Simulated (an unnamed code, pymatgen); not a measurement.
## What cell gives these lines?

A single-phase powder gives the lines below with Cu Kα (mean) X-rays, λ = 1.54184 Å. It contains Co, S and Mg. Its calculated density is 2.93 g/cm³.

Simulated with pymatgen: kinematic powder X-ray diffraction, neutral independent atoms without anomalous dispersion, Lorentz-polarisation factor of an unpolarised beam without monochromator; isotropic B of 1.47 Å² (Co), 1.79 Å² (S) and 1.99 Å² (Mg). Listed are lines of intensity 1 or more between 10° and 45°.

```tsv
2θ (°)	I
14.072	87.0
14.142	100.0
18.601	2.0
21.313	4.6
27.463	7.3
30.025	15.8
30.127	3.5
30.533	2.2
31.432	48.3
34.239	2.7
36.021	1.9
37.717	41.4
38.319	73.7
40.607	1.5
43.413	13.8
43.627	2.3
```

Q: What are the crystal system, the lattice parameters and the possible space groups?

The lines index on monoclinic axes, where 1/d² = h²a*² + k²b*² + l²c*² + 2hl a*c* cos β*. Least squares over the listed lines gives a*² = 0.006374, b*² = 0.088433, c*² = 0.025247 and 2a*c* cos β* = 0.003398 Å⁻².

| 2θ (°) | 1/d² obs | hkl | 1/d² calc |
| --- | --- | --- | --- |
| 14.072 | 0.02525 | 001 | 0.02525 |
| 14.142 | 0.02550 | 200 | 0.02550 |
| 18.601 | 0.04395 | 2 0 -1 | 0.04395 |
| 21.313 | 0.05754 | 201 | 0.05754 |
| 27.463 | 0.09481 | 110 | 0.09481 |
| 30.025 | 0.11290 | 2 0 -2 | 0.11289 |
| 30.127 | 0.11365 | 4 0 -1 | 0.11365 |
| 30.533 | 0.11666 | 1 1 -1 | 0.11666 |
| 31.432 | 0.12345 | 111 | 0.12345 |
| 34.239 | 0.14580 | 310 | 0.14580 |
| 36.021 | 0.16086 | 3 1 -1 | 0.16086 |
| 37.717 | 0.17580 | 4 0 -2 | 0.17579 |
| 38.319 | 0.18124 | 311 | 0.18124 |
| 40.607 | 0.20259 | 112 | 0.20259 |
| 43.413 | 0.23016 | 402 | 0.23016 |
| 43.627 | 0.23233 | 2 0 -3 | 0.23233 |

Cell: a = 12.6389 Å, b = 3.3627 Å, c = 6.3508 Å, β = 97.70°; volume 267.5 Å³. Other choices of a and c in the same plane describe the same lattice.

All indices obey h+k=2n, so the lattice is C-centred (C). The space group sets no further condition on zones or rows. Absences alone leave C2, Cm and C2/m; intensities must choose among them.

The cell's mass is ρV/1.6605 = 472 u, which 2 × Mg2CoS4 (235.80 u each) matches.

The structure behind the pattern is Mg₂CoS₄ in Cm (no. 8):

| site | atom | x | y | z |
| --- | --- | --- | --- | --- |
| 2a | Co | 0.2490 | 0 | 0.2249 |
| 2a | S | 0.1466 | 1/2 | 0.0364 |
| 2a | S | 0.3608 | 0 | 0.9671 |
| 2a | S | 0.3487 | 1/2 | 0.3932 |
| 2a | S | 0.1414 | 0 | 0.4734 |
| 2a | Mg | 0.2522 | 1/2 | 0.7200 |
| 2a | Mg | 0.4982 | 1/2 | 0.1527 |

A made-up structure: cell and coordinates come from a PBE relaxation of a made-up starting structure.

Measured cost of the runs behind these results (Mg2CoS4), all on 4 threads of Arm Neoverse V2, shared host:

| program | run | level | atoms | k-mesh | cutoff | wall time |
| --- | --- | --- | --- | --- | --- | --- |
| pymatgen | X-ray powder pattern | – | – | – | – | 1.3 s |
| unnamed code | cell relaxation | PBE, spin-polarised | 7 | 8×8×5 | 420 eV | 15 min |

[Logs are printed without paths, hosts, clocks, repeated set-up lines and the standing remarks that a program may print on its own settings, such as how far it seeks lower states.]

[A formula made up here can match a known compound.]
